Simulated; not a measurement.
# 1 ML Co on Ir(001), 1 substrate layers: parallel and opposed starts, part 2 of 2

Wanted: the moments of 1 ML Co on Ir(001), 1 substrate layers and the energy of each order that was tried.

Plane-wave spin-polarised DFT; first run at PBE; each input names its own settings.

So far, largest site moment (μB): step 4 (start 1: ferro +) 1.76.

## (5) Start 2: antiferro q=(1/2,1/2,0) +−

Level of this step: PBE; plane-wave spin-polarised DFT, collinear, PAW, self-consistent single point; PAW set soft_1.

Wavevectors q are in fractions of the reciprocal vectors of the first cell as typed.

Opposed moments come next; the k mesh has the same density, so that energies compare.

This order needs a doubled cell of 4 atoms.

The input, input.yaml:

```yaml
crystal:
  lattice:
    - [5.418136, 0.0, 0.0]
    - [2.709068, 2.709068, 0.0]
    - [0.0, 0.0, 15.764674]
  atoms:
    - { symbol: Ir, position: [0.0, 0.0, 0.4506683] }
    - { symbol: Ir, position: [0.5, 0.0, 0.4506683] }
    - { symbol: Co, position: [0.0, 0.5, 0.5493317], spin: 2.0 }
    - { symbol: Co, position: [0.5, 0.5, 0.5493317], spin: -2.0 }
magnetization:
  spin_polarized: true
kpoints:
  mp_grid: { grid: [7, 14, 1] }
hamiltonian:
  xc: pbe
  pseudopotentials: { kind: paw, paw: { folder: soft_1 } }
scf:
  occupations: { method: fermi_dirac, width: 0.1 }
  lower_state_search: "off"
checkpoint:
  write: ground.run
  compress: false
  write_wavefunctions: false
  write_every: 100000
```

Started as:

```sh
$ dft run input.yaml --threads 4 --pin off --max-ram 8192MiB --backend cpu --events-out ev --progress --plain --runs-dir out
```

Numbers of over 12 decimals in the logs are rounded to 6 here.

Output:

```text
[...]
Crystal: 4 atoms, lattice volume = 231.395 Å³
Basis set: ecut = 420 eV, 4517 PW (Γ)
Bands: 44, of which v1, the nominal top of the filled ones, is band 34 counted from 1 (33 counted from 0)
Symmetry: 8 space group operations
[...]
k-points: 20 of 98
[...]
Starting moments: Σ|m| = 4 μB on 2 of 4 sites
Starting magnetic order: antiferromagnet; a translation exchanges its spin sublattices: spin-degenerate at every k-point
[...]
SCF iter   1: F=—  HF=-34123.868710 eV  |F-HF|=—  |Δ(HF+E_count)|=         —  Δρ=6.95e-2 (↑6.95e-2 ↓6.95e-2)  dr2=4.47e1  dr2_m=3.33e0  M=0.000 μB ∫|m|=1.983 μB  β_m=0.30  ethr=3.10e-3  ⟨swp⟩=9.5  Hψ=4415  notcnv=0  defer=10
[...]
SCF iter  26: F=-34121.170506 eV  HF=-34121.170506 eV  |F-HF|=2.59e-8  |Δ(HF+E_count)|=   1.28e-7  Δρ=1.87e-6 (↑1.87e-6 ↓1.86e-6)  dr2=2.82e-8  dr2_m=2.49e-9  M=0.000 μB ∫|m|=3.551 μB  ethr=1.47e-10  ⟨swp⟩=2.6  Hψ=1679  notcnv=0
SCF 1 converged in 26 iterations: F = -34121.170506 eV  dr2 = 2.82e-8
[...]
SCF converged after 26 iterations
Magnetization: 0.0000 μB (34.0000 up, 34.0000 down)
Absolute magnetization: 3.5512 μB (∫|ρ↑−ρ↓|, with the PAW one-centre terms)
[...]
Per-site moments (μB) at R_I (Å): [(-4.8554413387176605e-17, 1.017863), (1.5264384712936687e-16, 1.017863), (1.558201, 1.017863), (-1.558201, 1.017863)]
Free energy (F): -34121.170506 eV
[...]
Internal energy: -34120.843651 eV  (E = F + TS)
E sigma→0 (E₀):  -34121.007078 eV
Entropy (-TS):   -0.326855 eV (-81.714 meV/atom)
Fermi energy:    1.082313 eV
[...]
```

The job ended after 8.1 s (4 threads of Arm Neoverse V2, shared host; peak memory 0.66 GiB).

Site moment by atom:

```csv
atom,site moment (μB)
Ir1,0.00
Ir2,0.00
Co3,1.56
Co4,-1.56
```

The run ends antiferromagnetic, with moments up to 1.56 μB, 40.2 meV an atom above the first run in free energy.

## (6) Start 3: antiferro q=(0,1/2,0) +−

The density is converged from the given moments; the state reached depends on that start.

The cell is doubled to 4 atoms to hold this order.

This run holds the same structure in another cell (a 5.418 → 2.709 Å, b 3.831 → 5.418 Å, γ 45.0 → 90.0°).

input.yaml, the sections that differ from step 5:

```yaml
crystal:
  lattice:
    - [2.709068, 0.0, 0.0]
    - [0.0, 5.418136, 0.0]
    - [0.0, 0.0, 15.764674]
  atoms:
    - { symbol: Ir, position: [0.0, 0.0, 0.4506683] }
    - { symbol: Ir, position: [0.0, 0.5, 0.4506683] }
    - { symbol: Co, position: [0.5, 0.25, 0.5493317], spin: 2.0 }
    - { symbol: Co, position: [0.5, 0.75, 0.5493317], spin: -2.0 }
kpoints:
  mp_grid: { grid: [14, 7, 1] }
# magnetization, hamiltonian, scf, checkpoint: as in step 5
```

Output:

```text
[...]
Crystal: 4 atoms, lattice volume = 231.395 Å³
Basis set: ecut = 420 eV, 4515 PW (Γ)
Bands: 44, of which v1, the nominal top of the filled ones, is band 34 counted from 1 (33 counted from 0)
Symmetry: 4 space group operations
[...]
k-points: 32 of 98
[...]
Starting moments: Σ|m| = 4 μB on 2 of 4 sites
[...]
Absolute magnetization: 3.6936 μB (∫|ρ↑−ρ↓|, with the PAW one-centre terms)
[...]
Per-site moments (μB) at R_I (Å): [(-1.8350971530199467e-16, 1.017863), (1.859208781318104e-16, 1.017863), (1.597909, 1.017863), (-1.597909, 1.017863)]
Free energy (F): -34121.198904 eV
[...]
Internal energy: -34120.909099 eV  (E = F + TS)
E sigma→0 (E₀):  -34121.054002 eV
Entropy (-TS):   -0.289805 eV (-72.451 meV/atom)
Fermi energy:    1.128161 eV
[...]
[key lines of the parts left out:]
SCF converged after 25 iterations
Magnetization: 0.0000 μB (34.0000 up, 34.0000 down)
```

It took 12 s on 4 threads; peak memory 0.73 GiB.

Site moment by atom:

```csv
atom,site moment (μB)
Ir1,0.00
Ir2,0.00
Co3,1.60
Co4,-1.60
```

The run ends antiferromagnetic, with moments up to 1.60 μB, 33.1 meV an atom above the first run in free energy.

## (7) The states side by side

Lowest of the starts tried; no proof of the ground state. Ranking, by row:

```csv
typed order,final state,order kept,energy over the lowest (meV an atom),energy (meV a magnetic atom),largest moment (μB),net moment (μB a cell),atoms
ferro +,ferromagnetic,yes,0,0,1.762,2.373,2
"antiferro q=(0,1/2,0) +-",antiferromagnetic,yes,33.09,66.17,1.598,0,4
"antiferro q=(1/2,1/2,0) +-",antiferromagnetic,yes,40.19,80.37,1.558,0,4
```

## (8) Results

```yaml
lowest_state_found: ferromagnetic (typed ferro +)
largest_site_moment_in_that_state: 1.76 μB
net_moment_a_cell_in_that_state: 2.37 μB
next_state: antiferromagnetic, 66.2 meV a magnetic atom higher
```

In words: Of the runs that finished, the ferromagnetic state from the start «ferro +» lies lowest, with moments up to 1.76 μB, 66 meV a magnetic atom below the next, an antiferromagnetic state. A coupling run on the lowest state with moments reads a negative rotation (-14 meV a cell at q = (0.14, 0.14, 0.00) of its cell, a point of a coarse mesh), so another order, collinear or not, may lie lower; for orders in the ranking the self-consistent energies outweigh this reading. These are free energies at a smearing of 0.1 eV.

**Limits.** Only free energies at a smearing of 0.1 eV are compared; with states at the Fermi level the differences shift at zero width. Only the starts of this study were tried; further patterns, canted and longer-period orders are not in the ranking. The self-consistent state leaves out spin–orbit coupling, though moments sit on 4d or 5d atoms. The program's own search for lower states was off in the run that this rests on.

[Logs and program files are shortened in this print: banners, set-up blocks, solver, clock and traceback lines can be left out without a mark of their own.]

[Logs are printed without paths, hosts, clocks, repeated set-up lines and the standing remarks that a program may print on its own settings, such as how far it seeks lower states.]

[Hosts, paths, dates, database ids (printed as entryN), source tags and the programs' standing remarks are cut or masked in the printed files.]

[Where a cell is said to come from a database of computed structures, the database is the Materials Project.]
